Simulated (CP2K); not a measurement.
# Core excitations of formyl cation, part 2 of 2

Wanted: line positions and strengths at the C K and O K edges of formyl cation.

CP2K 2026.2; core excitations of formyl cation by linear-response TDDFT with core-valence separation.

So far. Step 2 (Geometry): The optimisation converged. Bond lengths (Å): C1–O2 1.117, C–H 1.103. Step 4 (GW2X correction, C K edge): Against PBEh(45%) in aug-cc-pVTZ, the leading line moves by +7.25 eV, to 290.09 eV.

## 6. GW2X correction, O K edge

Level of this step: core excitations by linear-response TDDFT with core-valence separation, all-electron GAPW, PBEh(45%), GW2X correction of the core level (CP2K).

Changed: GW2X switched on. The orbitals of the earlier run with this functional and basis are copied in, so most of the SCF is skipped.

The input, run.inp:

```
&GLOBAL
  PROJECT mol
  RUN_TYPE ENERGY
  PRINT_LEVEL LOW
  PREFERRED_DIAG_LIBRARY SCALAPACK
&END GLOBAL
&FORCE_EVAL
  &DFT
    BASIS_SET_FILE_NAME EMSL_BASIS_SETS
    POTENTIAL_FILE_NAME POTENTIAL
    AUTO_BASIS RI_XAS MEDIUM
    CHARGE 1
    &MGRID
      CUTOFF 300
      REL_CUTOFF 50
      NGRIDS 5
    &END MGRID
    &QS
      METHOD GAPW
    &END QS
    &POISSON
      PERIODIC NONE
      PSOLVER WAVELET
    &END POISSON
    &SCF
      SCF_GUESS RESTART
      EPS_SCF 1.0E-07
      MAX_SCF 60
    &END SCF
    &XC
      &XC_FUNCTIONAL
        &HYB_GGA_XC_PBEH
          _BETA 0.45
        &END HYB_GGA_XC_PBEH
      &END XC_FUNCTIONAL
      &HF
        FRACTION 0.45
        &MEMORY
          MAX_MEMORY 3600
        &END MEMORY
      &END HF
    &END XC
    &XAS_TDP
      &DONOR_STATES
        DEFINE_EXCITED BY_INDEX
        ATOM_LIST 2
        STATE_TYPES 1s
        N_SEARCH 2
        LOCALIZE
      &END DONOR_STATES
      TAMM_DANCOFF T
      N_EXCITED 30
      GRID O 150 200
      &KERNEL
        RI_REGION 3
        &XC_FUNCTIONAL
          &HYB_GGA_XC_PBEH
            _BETA 0.45
          &END HYB_GGA_XC_PBEH
        &END XC_FUNCTIONAL
        &EXACT_EXCHANGE
          FRACTION 0.45
        &END EXACT_EXCHANGE
      &END KERNEL
      &GW2X
      &END GW2X
    &END XAS_TDP
    &LOCALIZE
    &END LOCALIZE
  &END DFT
  &SUBSYS
    &CELL
      ABC 11 11 11
      PERIODIC NONE
    &END CELL
    &TOPOLOGY
      &CENTER_COORDINATES
      &END CENTER_COORDINATES
    &END TOPOLOGY
    &COORD
      C    -0.004655   -0.000360   -0.000000
      O     1.112631   -0.008701   -0.000000
      H    -1.107976    0.009061    0.000000
    &END COORD
    &KIND C
      BASIS_SET aug-cc-pVTZ
      POTENTIAL ALL
    &END KIND
    &KIND O
      BASIS_SET aug-cc-pVTZ
      POTENTIAL ALL
    &END KIND
    &KIND H
      BASIS_SET aug-cc-pVTZ
      POTENTIAL ALL
    &END KIND
  &END SUBSYS
&END FORCE_EVAL
```

Started as:

```console
$ OMP_NUM_THREADS=2 cp2k.psmp -i run.inp -o run.out
```

Numbers of over 12 decimals in the logs are rounded to 6 here.

The log of the run:

```text
 [... SCF ...]
 Total energy:                                              -113.459794
 [...]
  # Start of calculations for donor state of type 1s for atom   2 of kind O
    The following localized MO(s) have been associated with the donor state(s)
    based on the overlap with the components of a minimal STO basis:
                                             Spin   MO index     overlap(sum)
                                                1          1          1.00160
[...]
4                        0.000063
      Final GW2X shift for this donor MO (eV):   3.930874
    Calculations done:
    First singlet XAS excitation energy (eV):                533.069043
    Ionization potentials for XPS (GW2X):                    549.502895
  !===========================================================================!
  !     End of TDDFPT driven X-rays absorption spectroscopy calculations      !
  !===========================================================================!
 ENERGY| Total FORCE_EVAL ( QS ) energy [hartree]           -113.003257
```

The job ended after 13 s (2 threads of Arm Neoverse V1, shared host; peak memory 1.2 GiB).

The closing ENERGY line (-113.003 Ha) differs from the SCF total energy (-113.460 Ha); it is printed after the GW2X step and isn't used here.

Against PBEh(45%) in aug-cc-pVTZ, the leading line moves by +3.93 eV, to 533.07 eV.

| atom | GW2X shift (eV) | core ionisation energy (eV) | leading line (eV) | term value (eV) |
| --- | --- | --- | --- | --- |
| O2 | 3.93 | 549.50 | 533.07 | 16.43 |

## 7. Another functional, C K edge

Changed: functional from PBEh(45%) to PBE.

The input, run.inp:

```
&GLOBAL
  PROJECT mol
  RUN_TYPE ENERGY
  PRINT_LEVEL LOW
  PREFERRED_DIAG_LIBRARY SCALAPACK
&END GLOBAL
&FORCE_EVAL
  &DFT
    BASIS_SET_FILE_NAME EMSL_BASIS_SETS
    POTENTIAL_FILE_NAME POTENTIAL
    AUTO_BASIS RI_XAS MEDIUM
    CHARGE 1
    &MGRID
      CUTOFF 300
      REL_CUTOFF 50
      NGRIDS 5
    &END MGRID
    &QS
      METHOD GAPW
    &END QS
    &POISSON
      PERIODIC NONE
      PSOLVER WAVELET
    &END POISSON
    &SCF
      SCF_GUESS ATOMIC
      EPS_SCF 1.0E-07
      MAX_SCF 60
    &END SCF
    &XC
      &XC_FUNCTIONAL
        &PBE
        &END PBE
      &END XC_FUNCTIONAL
    &END XC
    &XAS_TDP
      &DONOR_STATES
        DEFINE_EXCITED BY_INDEX
        ATOM_LIST 1
        STATE_TYPES 1s
        N_SEARCH 2
        LOCALIZE
      &END DONOR_STATES
      TAMM_DANCOFF T
      N_EXCITED 30
      GRID C 150 200
      &KERNEL
        RI_REGION 3
        &XC_FUNCTIONAL
          &PBE
          &END PBE
        &END XC_FUNCTIONAL
      &END KERNEL
    &END XAS_TDP
    &LOCALIZE
    &END LOCALIZE
  &END DFT
  &SUBSYS
    &CELL
      ABC 11 11 11
      PERIODIC NONE
    &END CELL
    &TOPOLOGY
      &CENTER_COORDINATES
      &END CENTER_COORDINATES
    &END TOPOLOGY
    &COORD
      C    -0.004655   -0.000360   -0.000000
      O     1.112631   -0.008701   -0.000000
      H    -1.107976    0.009061    0.000000
    &END COORD
    &KIND C
      BASIS_SET aug-cc-pVTZ
      POTENTIAL ALL
    &END KIND
    &KIND O
      BASIS_SET aug-cc-pVTZ
      POTENTIAL ALL
    &END KIND
    &KIND H
      BASIS_SET aug-cc-pVTZ
      POTENTIAL ALL
    &END KIND
  &END SUBSYS
&END FORCE_EVAL
```

The log of the run:

```text
 [... SCF ...]
 Total energy:                                              -113.467415
 [...]
  # Start of calculations for donor state of type 1s for atom   1 of kind C
    The following localized MO(s) have been associated with the donor state(s)
    based on the overlap with the components of a minimal STO basis:
                                             Spin   MO index     overlap(sum)
                                                1          2          1.01734
    The next best overlap for spin 1 is 0.00000 for MO with index    1
    Mulliken population analysis retricted to the associated MO(s) yields:
                                                  Spin  MO index     charge
                                                     1         2      1.020
    Calculations done:
    First singlet XAS excitation energy (eV):                271.914091
  !===========================================================================!
  !     End of TDDFPT driven X-rays absorption spectroscopy calculations      !
  !===========================================================================!
 ENERGY| Total FORCE_EVAL ( QS ) energy [hartree]           -113.467415
```

The job ended after 22 s (2 threads; peak memory 0.92 GiB; 35 s of CPU time).

Against PBEh(45%) in aug-cc-pVTZ, the leading line moves by -10.93 eV, to 271.91 eV; the strength of C1's goes from 0.1600 to 0.1049. The next line of C1 over the strength cut lies 3.66 eV higher, against 5.89.

## 8. Another functional, O K edge

Changed: functional from PBEh(45%) to PBEh(60%).

The input, run.inp:

```
&GLOBAL
  PROJECT mol
  RUN_TYPE ENERGY
  PRINT_LEVEL LOW
  PREFERRED_DIAG_LIBRARY SCALAPACK
&END GLOBAL
&FORCE_EVAL
  &DFT
    BASIS_SET_FILE_NAME EMSL_BASIS_SETS
    POTENTIAL_FILE_NAME POTENTIAL
    AUTO_BASIS RI_XAS MEDIUM
    CHARGE 1
    &MGRID
      CUTOFF 300
      REL_CUTOFF 50
      NGRIDS 5
    &END MGRID
    &QS
      METHOD GAPW
    &END QS
    &POISSON
      PERIODIC NONE
      PSOLVER WAVELET
    &END POISSON
    &SCF
      SCF_GUESS ATOMIC
      EPS_SCF 1.0E-07
      MAX_SCF 60
    &END SCF
    &XC
      &XC_FUNCTIONAL
        &HYB_GGA_XC_PBEH
          _BETA 0.60
        &END HYB_GGA_XC_PBEH
      &END XC_FUNCTIONAL
      &HF
        FRACTION 0.6
        &MEMORY
          MAX_MEMORY 3600
        &END MEMORY
      &END HF
    &END XC
    &XAS_TDP
      &DONOR_STATES
        DEFINE_EXCITED BY_INDEX
        ATOM_LIST 2
        STATE_TYPES 1s
        N_SEARCH 2
        LOCALIZE
      &END DONOR_STATES
      TAMM_DANCOFF T
      N_EXCITED 30
      GRID O 150 200
      &KERNEL
        RI_REGION 3
        &XC_FUNCTIONAL
          &HYB_GGA_XC_PBEH
            _BETA 0.60
          &END HYB_GGA_XC_PBEH
        &END XC_FUNCTIONAL
        &EXACT_EXCHANGE
          FRACTION 0.6
        &END EXACT_EXCHANGE
      &END KERNEL
    &END XAS_TDP
    &LOCALIZE
    &END LOCALIZE
  &END DFT
  &SUBSYS
    &CELL
      ABC 11 11 11
      PERIODIC NONE
    &END CELL
    &TOPOLOGY
      &CENTER_COORDINATES
      &END CENTER_COORDINATES
    &END TOPOLOGY
    &COORD
      C    -0.004655   -0.000360   -0.000000
      O     1.112631   -0.008701   -0.000000
      H    -1.107976    0.009061    0.000000
    &END COORD
    &KIND C
      BASIS_SET aug-cc-pVTZ
      POTENTIAL ALL
    &END KIND
    &KIND O
      BASIS_SET aug-cc-pVTZ
      POTENTIAL ALL
    &END KIND
    &KIND H
      BASIS_SET aug-cc-pVTZ
      POTENTIAL ALL
    &END KIND
  &END SUBSYS
&END FORCE_EVAL
```

The log of the run:

```text
 [... SCF ...]
 Total energy:                                              -113.459392
 [...]
  # Start of calculations for donor state of type 1s for atom   2 of kind O
    The following localized MO(s) have been associated with the donor state(s)
    based on the overlap with the components of a minimal STO basis:
                                             Spin   MO index     overlap(sum)
                                                1          1          1.00092
    The next best overlap for spin 1 is 0.00000 for MO with index    1
    Mulliken population analysis retricted to the associated MO(s) yields:
                                                  Spin  MO index     charge
                                                     1         1      1.002
    Calculations done:
    First singlet XAS excitation energy (eV):                534.734098
  !===========================================================================!
  !     End of TDDFPT driven X-rays absorption spectroscopy calculations      !
  !===========================================================================!
 ENERGY| Total FORCE_EVAL ( QS ) energy [hartree]           -113.459392
```

Elapsed: 31 s, on 2 threads; peak memory 1.3 GiB.

Against PBEh(45%) in aug-cc-pVTZ, the leading line moves by +5.59 eV, to 534.73 eV; the strength of O2's goes from 0.0968 to 0.1073. The next line of O2 over the strength cut lies 7.31 eV higher, against 6.47.

## 9. Another functional, O K edge

Changed: functional from PBEh(45%) to PBE0.

The input, run.inp:

```
&GLOBAL
  PROJECT mol
  RUN_TYPE ENERGY
  PRINT_LEVEL LOW
  PREFERRED_DIAG_LIBRARY SCALAPACK
&END GLOBAL
&FORCE_EVAL
  &DFT
    BASIS_SET_FILE_NAME EMSL_BASIS_SETS
    POTENTIAL_FILE_NAME POTENTIAL
    AUTO_BASIS RI_XAS MEDIUM
    CHARGE 1
    &MGRID
      CUTOFF 300
      REL_CUTOFF 50
      NGRIDS 5
    &END MGRID
    &QS
      METHOD GAPW
    &END QS
    &POISSON
      PERIODIC NONE
      PSOLVER WAVELET
    &END POISSON
    &SCF
      SCF_GUESS ATOMIC
      EPS_SCF 1.0E-07
      MAX_SCF 60
    &END SCF
    &XC
      &XC_FUNCTIONAL
        &HYB_GGA_XC_PBEH
        &END HYB_GGA_XC_PBEH
      &END XC_FUNCTIONAL
      &HF
        FRACTION 0.25
        &MEMORY
          MAX_MEMORY 3600
        &END MEMORY
      &END HF
    &END XC
    &XAS_TDP
      &DONOR_STATES
        DEFINE_EXCITED BY_INDEX
        ATOM_LIST 2
        STATE_TYPES 1s
        N_SEARCH 2
        LOCALIZE
      &END DONOR_STATES
      TAMM_DANCOFF T
      N_EXCITED 30
      GRID O 150 200
      &KERNEL
        RI_REGION 3
        &XC_FUNCTIONAL
          &HYB_GGA_XC_PBEH
          &END HYB_GGA_XC_PBEH
        &END XC_FUNCTIONAL
        &EXACT_EXCHANGE
          FRACTION 0.25
        &END EXACT_EXCHANGE
      &END KERNEL
    &END XAS_TDP
    &LOCALIZE
    &END LOCALIZE
  &END DFT
  &SUBSYS
    &CELL
      ABC 11 11 11
      PERIODIC NONE
    &END CELL
    &TOPOLOGY
      &CENTER_COORDINATES
      &END CENTER_COORDINATES
    &END TOPOLOGY
    &COORD
      C    -0.004655   -0.000360   -0.000000
      O     1.112631   -0.008701   -0.000000
      H    -1.107976    0.009061    0.000000
    &END COORD
    &KIND C
      BASIS_SET aug-cc-pVTZ
      POTENTIAL ALL
    &END KIND
    &KIND O
      BASIS_SET aug-cc-pVTZ
      POTENTIAL ALL
    &END KIND
    &KIND H
      BASIS_SET aug-cc-pVTZ
      POTENTIAL ALL
    &END KIND
  &END SUBSYS
&END FORCE_EVAL
```

The log of the run:

```text
 [... SCF ...]
 Total energy:                                              -113.461966
 [...]
  # Start of calculations for donor state of type 1s for atom   2 of kind O
    The following localized MO(s) have been associated with the donor state(s)
    based on the overlap with the components of a minimal STO basis:
                                             Spin   MO index     overlap(sum)
                                                1          1          1.00253
    The next best overlap for spin 1 is 0.00000 for MO with index    1
    Mulliken population analysis retricted to the associated MO(s) yields:
                                                  Spin  MO index     charge
                                                     1         1      1.003
    Calculations done:
    First singlet XAS excitation energy (eV):                521.585782
  !===========================================================================!
  !     End of TDDFPT driven X-rays absorption spectroscopy calculations      !
  !===========================================================================!
 ENERGY| Total FORCE_EVAL ( QS ) energy [hartree]           -113.461966
```

The job ended after 30 s (2 threads; peak memory 1.3 GiB).

Against PBEh(45%) in aug-cc-pVTZ, the leading line moves by -7.55 eV, to 521.59 eV; the strength of O2's goes from 0.0968 to 0.0834. The next line of O2 over the strength cut lies 5.24 eV higher, against 6.47.

## 10. Another basis, C K edge

Changed: basis from aug-cc-pVTZ to aug-pc-1.

The input, run.inp:

```
&GLOBAL
  PROJECT mol
  RUN_TYPE ENERGY
  PRINT_LEVEL LOW
  PREFERRED_DIAG_LIBRARY SCALAPACK
&END GLOBAL
&FORCE_EVAL
  &DFT
    BASIS_SET_FILE_NAME EMSL_BASIS_SETS
    POTENTIAL_FILE_NAME POTENTIAL
    AUTO_BASIS RI_XAS MEDIUM
    CHARGE 1
    &MGRID
      CUTOFF 300
      REL_CUTOFF 50
      NGRIDS 5
    &END MGRID
    &QS
      METHOD GAPW
    &END QS
    &POISSON
      PERIODIC NONE
      PSOLVER WAVELET
    &END POISSON
    &SCF
      SCF_GUESS ATOMIC
      EPS_SCF 1.0E-07
      MAX_SCF 60
    &END SCF
    &XC
      &XC_FUNCTIONAL
        &HYB_GGA_XC_PBEH
          _BETA 0.45
        &END HYB_GGA_XC_PBEH
      &END XC_FUNCTIONAL
      &HF
        FRACTION 0.45
        &MEMORY
          MAX_MEMORY 3600
        &END MEMORY
      &END HF
    &END XC
    &XAS_TDP
      &DONOR_STATES
        DEFINE_EXCITED BY_INDEX
        ATOM_LIST 1
        STATE_TYPES 1s
        N_SEARCH 2
        LOCALIZE
      &END DONOR_STATES
      TAMM_DANCOFF T
      N_EXCITED 30
      GRID C 150 200
      &KERNEL
        RI_REGION 3
        &XC_FUNCTIONAL
          &HYB_GGA_XC_PBEH
            _BETA 0.45
          &END HYB_GGA_XC_PBEH
        &END XC_FUNCTIONAL
        &EXACT_EXCHANGE
          FRACTION 0.45
        &END EXACT_EXCHANGE
      &END KERNEL
    &END XAS_TDP
    &LOCALIZE
    &END LOCALIZE
  &END DFT
  &SUBSYS
    &CELL
      ABC 11 11 11
      PERIODIC NONE
    &END CELL
    &TOPOLOGY
      &CENTER_COORDINATES
      &END CENTER_COORDINATES
    &END TOPOLOGY
    &COORD
      C    -0.004655   -0.000360   -0.000000
      O     1.112631   -0.008701   -0.000000
      H    -1.107976    0.009061    0.000000
    &END COORD
    &KIND C
      BASIS_SET aug-pc-1
      POTENTIAL ALL
    &END KIND
    &KIND O
      BASIS_SET aug-pc-1
      POTENTIAL ALL
    &END KIND
    &KIND H
      BASIS_SET aug-pc-1
      POTENTIAL ALL
    &END KIND
  &END SUBSYS
&END FORCE_EVAL
```

The log of the run:

```text
 [... SCF ...]
 Total energy:                                              -113.399811
 [...]
  # Start of calculations for donor state of type 1s for atom   1 of kind C
    The following localized MO(s) have been associated with the donor state(s)
    based on the overlap with the components of a minimal STO basis:
                                             Spin   MO index     overlap(sum)
                                                1          2          0.99899
    The next best overlap for spin 1 is 0.00000 for MO with index    1
    Mulliken population analysis retricted to the associated MO(s) yields:
                                                  Spin  MO index     charge
                                                     1         2      1.000
    Calculations done:
    First singlet XAS excitation energy (eV):                283.070345
  !===========================================================================!
  !     End of TDDFPT driven X-rays absorption spectroscopy calculations      !
  !===========================================================================!
 ENERGY| Total FORCE_EVAL ( QS ) energy [hartree]           -113.399811
```

Elapsed: 21 s, on 2 threads; peak memory 1 GiB.

Against PBEh(45%) in aug-cc-pVTZ, the leading line moves by +0.23 eV, to 283.07 eV.

| atom | energy (eV) | states | strength, one atom |
| --- | --- | --- | --- |
| C1 (bonded to O and H) | 283.07 | 2 | 0.1652 |
|  | 288.99 | 1 | 0.0060 |
|  | 292.50 | 1 | 0.0078 |
|  | 294.26 | 2 | 0.0294 |

## 11. The C K edge level by level

| level | exact exchange (%) | C1 (eV) |
| --- | --- | --- |
| PBE | 0 | 271.91 |
| PBEh(45%) | 45 | 282.84 |
| PBEh(45%) + GW2X | 45 | 290.09 |

Leading lines.

## 12. The O K edge level by level

| level | exact exchange (%) | O2 (eV) |
| --- | --- | --- |
| PBE0 | 25 | 521.59 |
| PBEh(45%) | 45 | 529.14 |
| PBEh(60%) | 60 | 534.73 |
| PBEh(45%) + GW2X | 45 | 533.07 |

Leading lines.

## 13. Results

| Quantity | Value |
| --- | --- |
| C 1s ionisation energy, PBEh(45%) + GW2X | C1 307.19 eV |
| O 1s ionisation energy, PBEh(45%) + GW2X | O2 549.50 eV |
| C K edge, leading lines, PBEh(45%) + GW2X | C1 290.09 eV |
| O K edge, leading lines, PBEh(45%) + GW2X | O2 533.07 eV |

In words: At the C K edge the leading line of C1 moves from 271.9 eV (PBE) to 282.8 eV (PBEh(45%)); with GW2X it lies at 290.1 eV (PBEh(45%)). At the O K edge the leading line of O2 moves from 521.6 eV (PBE0) to 534.7 eV (PBEh(60%)); with GW2X it lies at 533.1 eV (PBEh(45%)). Lines are vertical, at one geometry, with no vibrational structure. GW2X ionisation energies and lines can be off by 1 to 2 eV either way, and a good line position may hide errors that cancel. These values hold no scalar relativity, about 0.1 eV for C 1s. Rydberg lines, and the discretised continuum above threshold, depend on the basis and the box. The ion (charge +1) is isolated, with no counter-ion or solvent.

[Banner, clock and machine lines of the logs are left out without a mark of their own.]

[Logs are printed without paths, hosts, clocks, repeated set-up lines and the standing remarks that a program may print on its own settings, such as how far it seeks lower states.]

[Hosts, paths, dates, database ids (printed as entryN), source tags and the programs' standing remarks are cut or masked in the printed files.]
